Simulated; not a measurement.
# Angle-resolved view of ZrS2 on MoS2, part 5 of 5

Wanted: the spectral function of ZrS2 on MoS2 in each sheet's zone.

DFT, PBE, plane-wave PAW, default files, scalar-relativistic (the session's first sound run).

So far, ionisation potential, upper face (eV): 5.96 in steps 2, 3 and 4.

## (5) With LDA

This step: DFT, LDA, plane-wave PAW, default files, scalar-relativistic.

The run is repeated with LDA on the same cell, to see how much the levels hang on the functional.

input.yaml

```yaml
crystal:
  lattice:
    - [6.3036713852, 0.0, 0.0]
    - [-3.1518356926, 5.4591395567, 0.0]
    - [0.0, 0.0, 23.1467899919]
  atoms:
    - { symbol: S, position: [0.3348281007, 0.3345091104, 0.698206254] }
    - { symbol: S, position: [0.6654908896, 0.0003189903, 0.698206254] }
    - { symbol: S, position: [0.9996810097, 0.6651718993, 0.698206254] }
    - { symbol: Zr, position: [0.0, 0.0, 0.6359590583] }
    - { symbol: Zr, position: [0.3333333333, 0.6666666667, 0.6347579937] }
    - { symbol: Zr, position: [0.6666666667, 0.3333333333, 0.6342972492] }
    - { symbol: S, position: [0.3315093399, 0.9996486259, 0.5720086825] }
    - { symbol: S, position: [0.668139286, 0.6684906601, 0.5720086825] }
    - { symbol: S, position: [1.0003513741, 0.331860714, 0.5720086825] }
    - { symbol: S, position: [9.62799e-05, 0.5016032836, 0.4361739386] }
    - { symbol: S, position: [0.0, 0.0, 0.4365086293] }
    - { symbol: S, position: [0.4983967164, 0.4984929963, 0.4361739386] }
    - { symbol: S, position: [0.5015070037, -9.62799e-05, 0.4361739386] }
    - { symbol: Mo, position: [0.1657985861, 0.3331739861, 0.3686215233] }
    - { symbol: Mo, position: [0.1673754, 0.8342014139, 0.3686215233] }
    - { symbol: Mo, position: [0.6666666667, 0.3333333333, 0.3685989944] }
    - { symbol: Mo, position: [0.6668260139, 0.8326246, 0.3686215233] }
    - { symbol: S, position: [4.13334e-05, 0.5006818956, 0.3008502492] }
    - { symbol: S, position: [0.0, 0.0, 0.3008652472] }
    - { symbol: S, position: [0.4993181044, 0.4993594379, 0.3008502492] }
    - { symbol: S, position: [0.5006405621, -4.13334e-05, 0.3008502492] }
kpoints:
  mp_grid: { grid: [6, 6, 1] }
scf:
  occupations: { method: fermi_dirac, width: 0.02 }
  n_extra_bands: 23
hamiltonian:
  xc: lda
  pseudopotentials: { kind: paw }
output:
  forces: true
  write_potential: true
  volumetric_format: []
  eigenstates:
    kpoints:
      - [0.0, 0.0, 0.0]
      - [-0.0625, 0.0, 0.0]
      - [-0.125, 0.0, 0.0]
      - [-0.1875, 0.0, 0.0]
      - [-0.25, 0.0, 0.0]
      - [-0.3125, 0.0, 0.0]
      # [... 29 more points ...]
      - [0.0, -0.125, 0.0]
      - [0.0, -0.0625, 0.0]
    e_range: [-6.0, 4.0]
    unfold:
      supercell_matrix: [[2, 1, 0], [-1, 1, 0], [0, 0, 1]]
      layers: { axis: 3, edges: [0.008433, 0.504262, 0.990623] }
efield:
  axis: 3
  dipole_correction: true
```

Run with:

```sh
> dft run input.yaml --threads 4 --pin off --max-ram 14336MiB --backend cpu --events-out ev --progress --plain --runs-dir out
```

Numbers of over 12 decimals in the logs are rounded to 6 here.

The log of the run:

```text
[...]
Crystal: 21 atoms, lattice volume = 796.542 Å³
Basis set: ecut = 420 eV, 15569 PW (Γ)
Bands: 111, of which v1, the nominal top of the filled ones, is band 88 counted from 1 (87 counted from 0)
Symmetry: 3 space group operations
[...]
k-points: 8 of 36 (time reversal used)
[...]
SCF iter   1: F=—  HF=-43802.718199 eV  |F-HF|=—  |Δ(HF+E_count)|=         —  Δρ=5.49e-3  dr2=4.91e-1  ethr=1.77e-3  p=-0.115 e·Å  D=-2.62e-2 V/Å  ΔV_dip=0.61 eV  dr2_dipole=8.73e-2  V_vac-E_F(+/−)=6.01/5.40 eV  ⟨swp⟩=8.4  Hψ=4145  notcnv=0  defer=13
[...]
SCF iter  11: F=-43802.646111 eV  HF=-43802.646111 eV  |F-HF|=4.86e-8  |Δ(HF+E_count)|=   5.97e-8  Δρ=1.24e-6  dr2=5.21e-8  ethr=5.68e-11  p=-0.019 e·Å  D=-4.30e-3 V/Å  ΔV_dip=0.10 eV  dr2_dipole=1.08e-8  V_vac-E_F(+/−)=5.91/5.81 eV  ⟨swp⟩=18.8  Hψ=7739  notcnv=0
SCF 1 converged in 11 iterations: F = -43802.646111 eV  dr2 = 5.21e-8
[...]
WARN: The output density's exchange-correlation potential varies sharply where the density is thin. Do not read a vacuum level from v_tot or v_xc, or from such a field of the output density. On a cell that repeats whose density bears no net charge and no dipole along the vacuum's axis use v_es (v_loc + v_h of the components); under efield.dipole_correction with no amplitude use v_es + v_field, which holds any externa [...]
SCF converged after 11 iterations
Free energy (F): -43802.646111 eV
[...]
Internal energy: -43802.646111 eV  (E = F + TS)
E sigma→0 (E₀):  -43802.646111 eV
Entropy (-TS):   -0.000000 eV (-0.000 meV/atom)
Fermi energy:    1.905394 eV
Dipole field:    D = -0.004232 V/Å  (p = -0.018628 e·Å, saw-weighted, corrected)
Work function:   Φ+ = 5.9060 eV   Φ− = 5.8081 eV
[...]
--- Forces (eV/Å), atoms counted from 1 ---
  atom   1  S     -0.00383715    -0.00360315    -0.42041834
  atom   2  S      0.00503899    -0.00152149    -0.42041834
  atom   3  S     -0.00120185     0.00512464    -0.42041834
  atom   4  Zr     0.00000000    -0.00000000     0.06289115
  atom   5  Zr    -0.00000000     0.00000000     0.06588393
  atom   6  Zr    -0.00000000     0.00000000     0.06255193
  atom   7  S      0.00934512     0.00120670     0.35049064
  atom   8  S     -0.00362753    -0.00869646     0.35049064
  atom   9  S     -0.00571759     0.00748976     0.35049064
  atom  10  S      0.01009413    -0.01577787    -0.44691035
  atom  11  S     -0.00000000     0.00000000    -0.46033063
  atom  12  S      0.00861698     0.01663071    -0.44691035
  atom  13  S     -0.01871110    -0.00085283    -0.44691035
  atom  14  Mo    -0.00009230     0.00012509    -0.04941786
  atom  15  Mo     0.00015448     0.00001740    -0.04941786
  atom  16  Mo    -0.00000000     0.00000000    -0.04785858
  atom  17  Mo    -0.00006217    -0.00014248    -0.04941786
  atom  18  S     -0.00052511    -0.00000578     0.50357334
  atom  19  S      0.00000000     0.00000000     0.50430565
  atom  20  S      0.00026756    -0.00045186     0.50357334
  atom  21  S      0.00025754     0.00045765     0.50357334
  max |Σ_I F_I| component: 6.04e-4 eV/Å
--- Band table (eV; the first three rows and the last of 8) ---
  k-point 0: bands = [... 84 lower, 0.9342, 1.2369, 1.2369, 1.6227, 2.8149, 2.8149, 3.5728, 3.5822, ... 19 higher]
  k-point 1: bands = [... 84 lower, 0.9291, 1.0806, 1.0864, 1.5761, 2.9932, 3.0478, 3.2476, 3.4700, ... 19 higher]
  k-point 2: bands = [... 84 lower, 0.8745, 1.0751, 1.0795, 1.3311, 2.6087, 3.1748, 3.2833, 3.3198, ... 19 higher]
  k-point 7: bands = [... 84 lower, 0.7675, 0.7816, 0.7832, 1.5475, 2.3820, 2.3865, 2.3900, 3.3266, ... 19 higher]
```

Wall time 4.1 min (4 threads of Arm Neoverse V1, shared host); peak memory 3.3 GiB.

Numbers from this step:

- free energy: -43802.6461 eV
- Fermi energy: 1.905 eV
- gap on the k-mesh: 0.5776 eV
- ionisation potential, upper face: 6.189 eV
- upper vacuum level less the lowest empty level (Kohn–Sham affinity): 5.612 eV
- ionisation potential, lower face: 6.09 eV

A(k,E), total over k along the path and E. Zero: valence-band maximum.

Ten even steps from '_' (0.1 eV⁻¹) to '@' (7.6 eV⁻¹), each cell a mean:
```
::::::____......__..--::::::--::..________..::::..____::::::
____..--==--....::--__________::--::....::--------==::______
####**++--==****==::::------::::::======++++**##****##%%####
******++==--::::--==--::::::--======****++==--::::--==++****
========++++====--::------------++==::..::------==----::--==
__....::::--========::______..::____..::::..__________::..__
__________________..--======--::::..______________..::______
__________________________________..::::::......::..________
____________________________________________....____________
__________________....::::::......__________________________
::......::::::----::--******==--::::..______....::........::
::::......--------++########**++++++++++==--::::........::::
::::::----::::--++++==--::::++++----==++++++++++++==--::::::
==++**++----====--==--......::--++--::..::--======++++++++==
++++==--++++==----::..::::::..::::--::::::........--====++++
====++**++==--====::::......::::==========++++++++++**++====
..::==--::--++++++**%%@@@@@@@@##++**++==--========--::--::..
++--::--==++****++==::::....::--==++++++++++++++====--::--++
--====++++++==--====--......::--====++**++++======--::--==--
::::......__________::------::..__......--::..__..::----::::
::::::::......________________________....::------::::::::::
____....--======--..____________::----::::::--====--..______
```
Columns: k along the path (Å⁻¹) from 0 to 2.72; rows upwards: E (eV) from -5.42 to 3.98.

Peaks of A(k,E) at the labelled points: for each region the eleven nearest the zero at most, each over 6 % of that point's highest, and the highest may be left out; weight and spread sum the levels within three half widths or 0.3 eV, so near peaks share levels. Peaks of the spectral function, the first 40 of 93 rows:

| point | weight on | E (eV) | A (1/eV) | weight near the peak | rms spread of levels (eV) |
| --- | --- | --- | --- | --- | --- |
| K | total | -2.62 | 4.98 | 1.823 | 0.067 |
| K | total | -2.52 | 5.413 | 2.823 | 0.165 |
| K | total | -2.24 | 6.646 | 3.004 | 0.168 |
| K | total | -2.04 | 3.84 | 3.366 | 0.2 |
| K | total | -1.8 | 5.9 | 2.729 | 0.188 |
| K | total | -1.52 | 4.331 | 2.231 | 0.141 |
| K | total | -0.94 | 2.218 | 1.566 | 0.129 |
| K | total | -0.7 | 4.692 | 1.502 | 0.109 |
| K | total | 0 | 0.812 | 0.166 | 0 |
| K | total | 1.96 | 4.432 | 1.016 | 0.024 |
| K | total | 2.28 | 5.649 | 1.233 | 0.019 |
| K | top | -4.22 | 0.63 | 0.091 | 0.014 |
| K | top | -3.72 | 8.25 | 2.905 | 0.064 |
| K | top | -2.5 | 3.295 | 1.969 | 0.13 |
| K | top | -2.24 | 5.505 | 2.476 | 0.166 |
| K | top | -2.04 | 2.994 | 2.257 | 0.176 |
| K | top | -1.8 | 2.251 | 0.965 | 0.118 |
| K | top | 1.96 | 4.013 | 0.996 | 0.008 |
| K | top | 2.66 | 5.868 | 1.964 | 0.071 |
| K | bottom | -3.22 | 1.234 | 0.273 | 0.014 |
| K | bottom | -2.64 | 3.88 | 1.129 | 0.056 |
| K | bottom | -2.2 | 1.293 | 0.274 | 0.04 |
| K | bottom | -1.8 | 3.649 | 1.763 | 0.143 |
| K | bottom | -1.52 | 4.037 | 1.76 | 0.142 |
| K | bottom | -0.94 | 2.134 | 1.53 | 0.13 |
| K | bottom | -0.7 | 4.499 | 1.466 | 0.11 |
| K | bottom | 0 | 0.772 | 0.166 | 0 |
| K | bottom | 2.28 | 5.094 | 1.231 | 0.019 |
| K | bottom | 2.78 | 6.338 | 2.653 | 0.129 |
| K | bottom | 3.02 | 4.263 | 2.411 | 0.115 |
| Γ | total | -2.14 | 3.63 | 0.88 | 0.027 |
| Γ | total | -1.8 | 1.994 | 0.543 | 0.131 |
| Γ | total | -1.5 | 1.222 | 0.428 | 0.132 |
| Γ | total | -1.1 | 5.322 | 3.093 | 0.082 |
| Γ | total | -0.94 | 9.93 | 3.868 | 0.141 |
| Γ | total | -0.7 | 4.625 | 2.997 | 0.109 |
| Γ | total | -0.38 | 8.308 | 1.964 | 0 |
| Γ | total | 0 | 3.168 | 0.667 | 0 |
| Γ | total | 1.18 | 7.958 | 1.996 | 0 |
| Γ | total | 2.12 | 4.469 | 1.54 | 0.076 |

The planar mean, electrostatic potential oscillates, so the rows of the table below give means over windows of 1 Å about each position, cut where the curve ends. Its maxima inside the range that stand out by 2 % of the span (Å: eV): 7.7: -6.08, 9.4: -6.12, 11.7: 5.53. Its minima: 7.1: -7.99, 8.5: -18.7, 10.0: -8.00, 14.8: -13.6.

From the valence-band maximum. The planar mean, electrostatic potential by z; means over each step:

| z (Å) | planar mean, electrostatic potential (eV) |
| --- | --- |
| 0 | 6.13 |
| 1 | 6.10 |
| 2 | 6.09 |
| 3 | 6.09 |
| 4 | 6.08 |
| 5 | 5.93 |
| 6 | 2.44 |
| 7 | -7.07 |
| 8 | -11.5 |
| 9 | -12.3 |
| 10 | -7.18 |
| 11 | 1.78 |
| 12 | 4.73 |
| 13 | -3.09 |
| 14 | -7.80 |
| 15 | -10.7 |
| 16 | -5.15 |
| 17 | 2.41 |
| 18 | 6.01 |
| 19 | 6.18 |
| 20 | 6.19 |
| 21 | 6.19 |
| 22 | 6.18 |
| 23 | 6.16 |

Levels are drawn here with a half width of 0.08 eV, so heights of A(k,E) don't compare between steps with other widths.

The two runs compared:

| quantity | this run | base run | difference |
| --- | --- | --- | --- |
| ionisation potential, upper face (eV) | 6.1895 | 5.9578 | 0.232 |
| upper vacuum level less the lowest empty level (Kohn–Sham affinity) (eV) | 5.6119 | 5.3373 | 0.275 |
| gap on the k-mesh (eV) | 0.57763 | 0.62053 | -0.0429 |

One result that differs is the gap on the k-mesh, 0.578 eV against 0.621 eV.

## (6) Results

```
least gap of the main run, on its meshes and path            : 0.62 eV
ionisation potential, upper and lower face                   : 5.96 and 5.86 eV
strongest listed peak within 13 eV of the zero, at 1486.7 eV : 12.0 eV binding, mostly S 3s
strongest listed peak within 13 eV of the zero, at 21.2 eV   : 2.8 eV binding, led by S 3p
Mo 4d centre of the filled part                              : -3.50 eV (5.2 states an atom)
```

ZrS2 on MoS2 has a gap of 0.62 eV. At 21.2 eV the valence spectrum has its highest listed peaks within 10.5 eV at 0.9 eV (S 3p), 1.6 eV (S 3p), 2.8 eV (mixed, S 3p leading) and 5.1 eV (mixed, S 3p leading). At 1486.7 eV the valence spectrum has its highest listed peaks within 13 eV at 0.8 eV (Mo 4d), 1.8 eV (mixed, S 3p leading), 2.8 eV (mixed, S 3p leading), 5.2 eV (Mo 4d) and 12.0 eV (S 3s), and the deeper Zr 4p line at 27.3 eV is higher still (without the spin–orbit splitting that a measurement shows). The shell named is the one with most of the intensity, cross sections included, not always the one with most states there. In the main run, from 1486.7 eV towards hard X-rays the S 3s share grows by 16 points, as its cross section falls more slowly with photon energy than those of the shells it gains on. With unfolded onto the lower sheet's zone, the ionisation potential stays within 0.02 eV. With LDA, the ionisation potential moves from 5.96 to 6.19 eV. Semilocal Kohn–Sham gaps are too small. Each sheet is strained by 0.26 % to share the cell, which shifts its band edges from those of the free sheet. Unfolded onto one sheet's zone, the other sheet's bands appear as copies of varying weight, since they don't share its period.

[Logs are printed without paths, hosts, clocks, repeated set-up lines and the standing remarks that a program may print on its own settings, such as how far it seeks lower states.]

[Hosts, paths, dates, database ids (printed as entryN), source tags and the programs' standing remarks are cut or masked in the printed files.]

[Maps of the electrostatic potential energy from the program leave out the sawtooth potential of an applied field or a dipole correction, so their vacuum need not be flat; work functions include it.]
